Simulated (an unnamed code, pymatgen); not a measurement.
## An unknown phase: cell and symmetry from its lines

A single-phase powder gives the lines below with Cu Kα1 X-rays, λ = 1.54056 Å. Its formula is BaTi3Ni. Its calculated density is 4.93 g/cm³.

The pattern is calculated, not measured: kinematic powder X-ray diffraction, neutral independent atoms without anomalous dispersion, Lorentz-polarisation factor of an unpolarised beam without monochromator (pymatgen; isotropic B of 0.36 Å² (Ba), 0.36 Å² (Ni) and 0.33 Å² (Ti)). Listed are lines of intensity 1 or more between 0° and 70°.

| 2θ (°) | I |
| --- | --- |
| 14.586 | 8.2 |
| 21.718 | 11.8 |
| 29.055 | 26.7 |
| 29.416 | 8.9 |
| 30.168 | 85.3 |
| 32.656 | 100.0 |
| 41.556 | 50.2 |
| 41.821 | 3.9 |
| 42.639 | 42.2 |
| 44.269 | 2.5 |
| 47.365 | 3.3 |
| 51.729 | 6.8 |
| 52.203 | 33.8 |
| 54.263 | 15.0 |
| 57.163 | 2.7 |
| 60.224 | 15.2 |
| 61.033 | 6.2 |
| 61.057 | 27.0 |
| 68.237 | 4.3 |
| 68.427 | 2.8 |
| 68.828 | 7.0 |
| 68.995 | 4.4 |

**Task.** Index the lines, give the cell and say what the absences tell of the space group.

The lines index on tetragonal axes, where 1/d² = (h² + k²)/a² + l²/c². Least squares over the listed lines gives 1/a² = 0.053026 and 1/c² = 0.006790 Å⁻².

```
2θ (°)  1/d² obs  hkl  1/d² calc
14.586   0.02716  002    0.02716
21.718   0.05982  101    0.05982
29.055   0.10605  110    0.10605
29.416   0.10864  004    0.10864
30.168   0.11414  103    0.11414
32.656   0.13321  112    0.13321
41.556   0.21210  200    0.21210
41.821   0.21469  114    0.21470
42.639   0.22278  105    0.22278
44.269   0.23927  202    0.23926
47.365   0.27192  211    0.27192
51.729   0.32075  204    0.32075
52.203   0.32624  213    0.32624
54.263   0.35051  116    0.35050
57.163   0.38574  107    0.38575
60.224   0.42421  220    0.42420
61.033   0.43458  008    0.43458
61.057   0.43488  215    0.43488
68.237   0.53025  310    0.53026
68.427   0.53285  224    0.53285
68.828   0.53834  303    0.53834
68.995   0.54063  118    0.54063
```

Cell: a = 4.3427 Å, c = 12.1355 Å; volume 228.9 Å³.

All indices obey h+k+l=2n, so the lattice is body-centred (I). The space group sets no further condition on zones or rows. Absences alone leave I4, I-4, I4/m, I422, I4mm, I-4m2, I-42m and I4/mmm; intensities must choose among them.

Z = ρV/(1.6605 M) = 4.93 × 228.9/(1.6605 × 339.62) = 2.00, so Z = 2.

Structure used (BaTi₃Ni, I4mm (no. 107)):

```
site  atom    x    y       z
  2a    Ba  1/2  1/2  0.4962
  2a    Ni  1/2  1/2  0.1205
  2a    Ti    0    0  0.3896
  4b    Ti  1/2    0  0.2383
```

A made-up structure: cell and coordinates come from a PBE relaxation of a made-up starting structure. For this simulation it was changed by hand, without relaxation: all axes are scaled by 1.02.

What the underlying runs cost (BaTi3Ni), all on 4 threads of Arm Neoverse V2, shared host:

| program | run | level | atoms | k-mesh | cutoff | wall time |
| --- | --- | --- | --- | --- | --- | --- |
| pymatgen | X-ray powder pattern | – | – | – | – | 1.2 s |
| unnamed code | cell relaxation | PBE, spin-polarised | 5 | 9×9×9 | 420 eV | 5.3 min |

[Logs are printed without paths, hosts, clocks, repeated set-up lines and the standing remarks that a program may print on its own settings, such as how far it seeks lower states.]

[A formula made up here can match a known compound.]
